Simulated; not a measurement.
# Doped leads and a thin layer: GaN/AlN, part 2 of 4

Wanted: conductance against doping for GaN/AlN. The lead is GaN wurtzite(0001) and the layer set into it AlN wurtzite(0001), on a common net of side 3.13 Å (-2.8 % and +0.0 % against typed lattice constants near PBE's). Layer spacings come from each crystal relaxed along the normal on that net, and the joins take bond lengths estimated from both crystals. The first steps treat the bulk crystals alone. LDA has lattice constants of its own, so the true strain differs.

LDA DFT, plane waves, PAW files (the session's first sound run).

So far. Step 3 (The bulk crystal and its band edges, strain 0, crystal …): The searched edges give 4.14 eV, as on the mesh.

## 4. Relaxing along the normal, strain -0.028, crystal GaN wurtzite(0001)

System of this step: GaN. It takes space group P6_3mc (No. 186, hexagonal). Conventional cell: a = 3.130 Å, b = 3.130 Å, c = 5.343 Å, α = 90.00°, β = 90.00°, γ = 120.00°. Nearest to Ga lie 4 N at 1.92 to 2.01 Å. N has 4 Ga at 1.92 to 2.01 Å nearest. Farther neighbours and most contacts between anions are not listed.

The crystal is held to the common net and relaxed along the normal.

File input.yaml:

```yaml
crystal:
  lattice:
    - [3.13, 0.0, 0.0]
    - [-1.565, 2.7106595138, 0.0]
    - [0.0, 0.0, 5.3425217391]
  atoms:
    - { symbol: Ga, position: [0.3333333333, 0.6666666667, 0.0] }
    - { symbol: "N", position: [0.3333333333, 0.6666666667, 0.377] }
    - { symbol: Ga, position: [0.6666666667, 0.3333333333, 0.5] }
    - { symbol: "N", position: [0.6666666667, 0.3333333333, 0.877] }
kpoints:
  mp_grid: { grid: [8, 8, 4] }
scf:
  occupations: { method: fixed }
  max_iter: 120
hamiltonian:
  xc: lda
output: {}
relax:
  f_tol: 0.01
  max_steps: 40
  cell: { fix: [a, b, angles] }
```

The run is started by

```
$ dft run input.yaml --threads 4 --pin off --max-ram 16384MiB --backend cpu --events-out ev --progress --plain --runs-dir out
```

Numbers of over 12 decimals in the logs are rounded to 6 here.

The log of the run:

```text
[...]
Crystal: 4 atoms, lattice volume = 45.328 Å³
Basis set: ecut = 420 eV, 893 PW (Γ)
Bands: 22, of which v1, the nominal top of the filled ones, is band 18 counted from 1 (17 counted from 0)
Symmetry: 12 space group operations
[...]
k-points: 30 of 256 (time reversal used)
[...]
SCF iter   1: F=—  HF=-8164.119392 eV  |F-HF|=—  |Δ(HF+E_count)|=         —  Δρ=1.35e-2  dr2=7.92e-2  ethr=1.77e-3  ⟨swp⟩=4.5  Hψ=2348  notcnv=0  defer=46
[...]
SCF iter   6: F=-8164.096080 eV  HF=-8164.096080 eV  |F-HF|=2.84e-8  |Δ(HF+E_count)|=   4.65e-7  Δρ=1.11e-5  dr2=5.93e-8  ethr=2.78e-10  ⟨swp⟩=4.6  Hψ=2530  notcnv=0
SCF 1 converged in 6 iterations: F = -8164.096080 eV  dr2 = 5.93e-8
[...]
relax step   1: F+E_penalty+E_count = -8164.09608037 eV  Δ(F+E_penalty+E_count) = +0.000e0 eV  max|allowed force component| = 3.555e-1 eV/Å  Δτ_max = 0.0000 Å  P = -4.146 GPa  Ω = 45.328 Å³  fix = [a, b, alpha, beta, gamma]  reactions: a +1.475, b +1.475 GPa  (6 SCF iters, dr2 threshold 1.00e-7 eV, accepted)
Crystal: 4 atoms, lattice volume = 44.125 Å³
Basis set: ecut = 420 eV, 881 PW (Γ)
[...]
SCF iter   6: F=-8164.172013 eV  HF=-8164.172013 eV  |F-HF|=2.44e-8  |Δ(HF+E_count)|=   2.38e-7  Δρ=1.98e-5  dr2=1.49e-7  ethr=1.11e-9  ⟨swp⟩=3.6  Hψ=2958  notcnv=0
SCF 2 converged in 6 iterations: F = -8164.172013 eV  dr2 = 1.49e-7
relax step   2: F+E_penalty+E_count = -8164.17201256 eV  Δ(F+E_penalty+E_count) = -7.593e-2 eV  max|allowed force component| = 3.363e-1 eV/Å  Δτ_max = 0.0053 Å  P = +0.759 GPa  Ω = 44.125 Å³  energy of the carried Pulay correction = +4.964e-3 eV  fix = [a, b, alpha, beta, gamma]  reactions: a +3.726, b +3.726 GPa  (6 SCF iters, dr2 threshold 4.00e-7 eV, accepted)
Crystal: 4 atoms, lattice volume = 43.632 Å³
Basis set: ecut = 420 eV, 845 PW (Γ)
[...]
SCF iter   6: F=-8164.185873 eV  HF=-8164.185873 eV  |F-HF|=5.50e-9  |Δ(HF+E_count)|=   7.51e-8  Δρ=9.41e-6  dr2=3.59e-8  ethr=1.11e-9  ⟨swp⟩=4.2  Hψ=2405  notcnv=0
SCF 3 converged in 6 iterations: F = -8164.185873 eV  dr2 = 3.59e-8
relax step   3: F+E_penalty+E_count = -8164.18587265 eV  Δ(F+E_penalty+E_count) = -1.386e-2 eV  max|allowed force component| = 1.425e-1 eV/Å  Δτ_max = 0.0046 Å  P = +2.931 GPa  Ω = 43.632 Å³  energy of the carried Pulay correction = +7.038e-3 eV  fix = [a, b, alpha, beta, gamma]  reactions: a +4.145, b +4.145 GPa  (6 SCF iters, dr2 threshold 4.00e-7 eV, accepted)
[...]
relax step   4: F+E_penalty+E_count = -8164.18758876 eV  Δ(F+E_penalty+E_count) = -1.716e-3 eV  max|allowed force component| = 1.296e-2 eV/Å  Δτ_max = 0.0065 Å  P = +2.302 GPa  Ω = 43.747 Å³  energy of the carried Pulay correction = +6.551e-3 eV  fix = [a, b, alpha, beta, gamma]  reactions: a +3.375, b +3.375 GPa  (5 SCF iters, dr2 threshold 4.00e-7 eV, accepted)
[...]
relax step   5: F+E_penalty+E_count = -8164.18751835 eV  Δ(F+E_penalty+E_count) = +7.041e-5 eV  max|allowed force component| = 1.670e-4 eV/Å  Δτ_max = 0.0008 Å  P = +2.179 GPa  Ω = 43.771 Å³  energy of the carried Pulay correction = +6.450e-3 eV  fix = [a, b, alpha, beta, gamma]  reactions: a +3.268, b +3.268 GPa  (4 SCF iters, dr2 threshold 6.25e-8 eV, accepted)
[...]
relax step   6: F+E_penalty+E_count = -8164.18275729 eV  Δ(F+E_penalty+E_count) = +4.761e-3 eV  max|allowed force component| = 8.337e-4 eV/Å  Δτ_max = 0.0000 Å  P = +2.022 GPa  Ω = 43.771 Å³  fix = [a, b, alpha, beta, gamma]  reactions: a +3.173, b +3.173 GPa  stress off target by 2.79e-1 GPa on what of the cell is left free  SCF on the basis re-selected at this cell (its energy is not comparable with the rows above)  (6 SCF iters)
[...]
relax step   7: F+E_penalty+E_count = -8164.18289825 eV  Δ(F+E_penalty+E_count) = -1.410e-4 eV  max|allowed force component| = 1.178e-4 eV/Å  Δτ_max = 0.0002 Å  P = +2.158 GPa  Ω = 43.744 Å³  energy of the carried Pulay correction = +1.173e-4 eV  fix = [a, b, alpha, beta, gamma]  reactions: a +3.238, b +3.238 GPa  (3 SCF iters, dr2 threshold 1.94e-7 eV, accepted)
[...]
SCF iter   5: F=-8164.182793 eV  HF=-8164.182793 eV  |F-HF|=9.09e-13  |Δ(HF+E_count)|=  3.01e-10  Δρ=2.24e-7  dr2=1.69e-11  ethr=1.00e-12  ⟨swp⟩=3.0  Hψ=2947  notcnv=0
SCF 8 converged in 5 iterations: F = -8164.182793 eV  dr2 = 1.69e-11
relax step   8: F+E_penalty+E_count = -8164.18279325 eV  Δ(F+E_penalty+E_count) = +1.050e-4 eV  max|allowed force component| = 6.666e-5 eV/Å  Δτ_max = 0.0000 Å  P = +2.156 GPa  Ω = 43.744 Å³  fix = [a, b, alpha, beta, gamma]  reactions: a +3.237, b +3.237 GPa  stress off target by 4.86e-3 GPa on what of the cell is left free  SCF on the basis re-selected at this cell (its energy is not comparable with the rows above)  (5 SCF iters)
[...]
SCF converged after 5 iterations
Free energy (F): -8164.182793 eV
[...]
Internal energy: -8164.182793 eV  (E = F + TS)
E sigma→0 (E₀):  -8164.182793 eV
Fermi energy:    10.028488 eV
[...]
--- Forces (eV/Å), atoms counted from 1 ---
  atom   1  Ga    -0.00000000    -0.00000000    -0.00006768
  atom   2  N      0.00000000    -0.00000000     0.00006564
  atom   3  Ga    -0.00000000     0.00000000    -0.00006768
  atom   4  N      0.00000000     0.00000000     0.00006564
  max |Σ_I F_I| component: 4.09e-6 eV/Å
--- Stress (GPa, compression-positive) ---
        3.237105      -0.000000       0.000000
       -0.000000       3.237105      -0.000000
        0.000000       0.000000      -0.004864
  P = ⅓ Tr σ = 2.1564 GPa (21.564 kbar)
--- Relaxed structure (6 steps of the walk, 6 accepted, 2 SCFs on fresh bases) ---
[...]
cell:  # Å, volume = 43.7438 Å³
    - [3.130000, 0, 0.0]
    - [-1.565000, 2.710660, 0.0]
    - [0.0, 0.0, 5.155809]
  atoms:
    - { symbol: Ga, position: [0.333333, 0.666667, 0.00120304] }
    - { symbol: N, position: [0.333333, 0.666667, 0.375797] }
    - { symbol: Ga, position: [0.666667, 0.333333, 0.501203] }
    - { symbol: N, position: [0.666667, 0.333333, 0.875797] }
```

Wall time 4.6 s (4 threads of Arm Neoverse V2, shared host); peak memory 0.35 GiB; 16 s of CPU time.

Relaxation path:

```
step  energy less that of the first step (eV)  largest force component (eV/Å)  pressure (GPa)  volume (Å³)
   1                                   0.0000                          0.3555           -4.15        45.33
   2                                  -0.0759                          0.3363            0.76        44.13
   3                                  -0.0898                          0.1425            2.93        43.63
   4                                  -0.0915                          0.0130            2.30        43.75
   5                                  -0.0914                          0.0002            2.18        43.77
  6*                                  -0.0867                          0.0008            2.02        43.77
   7                                  -0.0868                          0.0001            2.16        43.74
  8*                                  -0.0867                          0.0001            2.16        43.74
```

Relaxation steps marked * repeat the geometry before them on a plane-wave basis chosen anew for their cell, so energy and pressure can jump there.

The run keeps the 12 symmetry operations that it works with, so distortions that break them were not tested.

```
conventional cell, symmetrised  before  after  change
                         a (Å)   3.130  3.130  -0.0 %
                         b (Å)   3.130  3.130  -0.0 %
                         c (Å)   5.343  5.156  -3.5 %
              volume (Å³/atom)   11.33  10.94  -3.5 %
```

Final coordinates:

```xyz
4
Lattice="3.1300 0.0000 0.0000 -1.5650 2.7107 0.0000 0.0000 0.0000 5.1558" Properties=species:S:1:pos:R:3 pbc="T T T"
Ga    0.0000    1.8071    0.0062
N     0.0000    1.8071    1.9375
Ga    1.5650    0.9036    2.5841
N     1.5650    0.9036    4.5154
```

This step gave:

```yaml
free_energy: -8164.1828 eV
fermi_energy: 10.03 eV
pressure: 2.156 GPa
```

The relaxation ends with a largest force component of 6.7e-5 eV/Å.

## 5. Band edges, strain -0.028, crystal GaN wurtzite(0001)

The band edges of the next crystal.

File input.yaml:

```yaml
crystal:
  lattice:
    - [3.13, 0.0, 0.0]
    - [-1.565, 2.7106595138, 0.0]
    - [0.0, 0.0, 5.1558093412]
  atoms:
    - { symbol: Ga, position: [0.3333333333, 0.6666666667, 0.0012030439] }
    - { symbol: "N", position: [0.3333333333, 0.6666666667, 0.3757969561] }
    - { symbol: Ga, position: [0.6666666667, 0.3333333333, 0.5012030439] }
    - { symbol: "N", position: [0.6666666667, 0.3333333333, 0.8757969561] }
kpoints:
  mp_grid: { grid: [12, 12, 6] }
  band_path: { path: [VBM, CBM], npoints: 24 }
scf:
  occupations: { method: fixed }
  max_iter: 120
hamiltonian:
  xc: lda
output:
  eigenvalues: true
checkpoint:
  write: GaN.run
  compress: false
  write_wavefunctions: false
```

The log of the run:

```text
[...]
Crystal: 4 atoms, lattice volume = 43.744 Å³
Basis set: ecut = 420 eV, 845 PW (Γ)
Bands: 22, of which v1, the nominal top of the filled ones, is band 18 counted from 1 (17 counted from 0)
Symmetry: 12 space group operations
[...]
k-points: 76 of 864 (time reversal used)
[...]
SCF iter   1: F=—  HF=-8164.205648 eV  |F-HF|=—  |Δ(HF+E_count)|=         —  Δρ=1.35e-2  dr2=7.45e-2  ethr=1.77e-3  ⟨swp⟩=4.5  Hψ=6007  notcnv=0  defer=93
[...]
SCF iter   7: F=-8164.183252 eV  HF=-8164.183252 eV  |F-HF|=3.85e-10  |Δ(HF+E_count)|=   1.19e-8  Δρ=3.20e-6  dr2=5.06e-9  ethr=2.78e-10  ⟨swp⟩=4.3  Hψ=5254  notcnv=0
SCF 1 converged in 7 iterations: F = -8164.183252 eV  dr2 = 5.06e-9
[...]
SCF converged after 7 iterations
Free energy (F): -8164.183252 eV
[...]
Internal energy: -8164.183252 eV  (E = F + TS)
E sigma→0 (E₀):  -8164.183252 eV
Fermi energy:    10.028194 eV
[...]
--- Band table (eV; the first three rows and the last of 76) ---
  k-point 0: bands = [... 14 lower, 8.9583, 9.9062, 10.0282, 10.0282, 12.1847, 14.5659, 19.1969, 20.0684]
  k-point 1: bands = [... 14 lower, 9.0268, 9.1085, 9.9527, 9.9527, 12.8346, 14.6138, 19.0100, 20.0299]
  k-point 2: bands = [... 14 lower, 9.2154, 9.2154, 9.7504, 9.7504, 13.8292, 14.6826, 18.6204, 19.0280]
  k-point 75: bands = [... 14 lower, 5.5358, 5.5358, 8.3652, 8.3652, 16.4822, 16.4822, 17.2325, 17.2325]
```

It took 2.8 s on 4 threads; peak memory 0.38 GiB.

Numbers from this step:

```yaml
free_energy: -8164.1833 eV
gap_on_the_k_mesh: 2.157 eV
gap_on_path: 2.157 eV, by band count; negative where bands overlap
```

Levels at VBM (eV): -7.50, -1.07, -1.07, -0.12, 0.00, 0.00, 2.16, 4.54.

The searched edges give 2.16 eV, as on the mesh.

(Part 2 of 4 ends here.)

[Logs are printed without paths, hosts, clocks, repeated set-up lines and the standing remarks that a program may print on its own settings, such as how far it seeks lower states.]

[Hosts, paths, dates, database ids (printed as entryN), source tags and the programs' standing remarks are cut or masked in the printed files.]
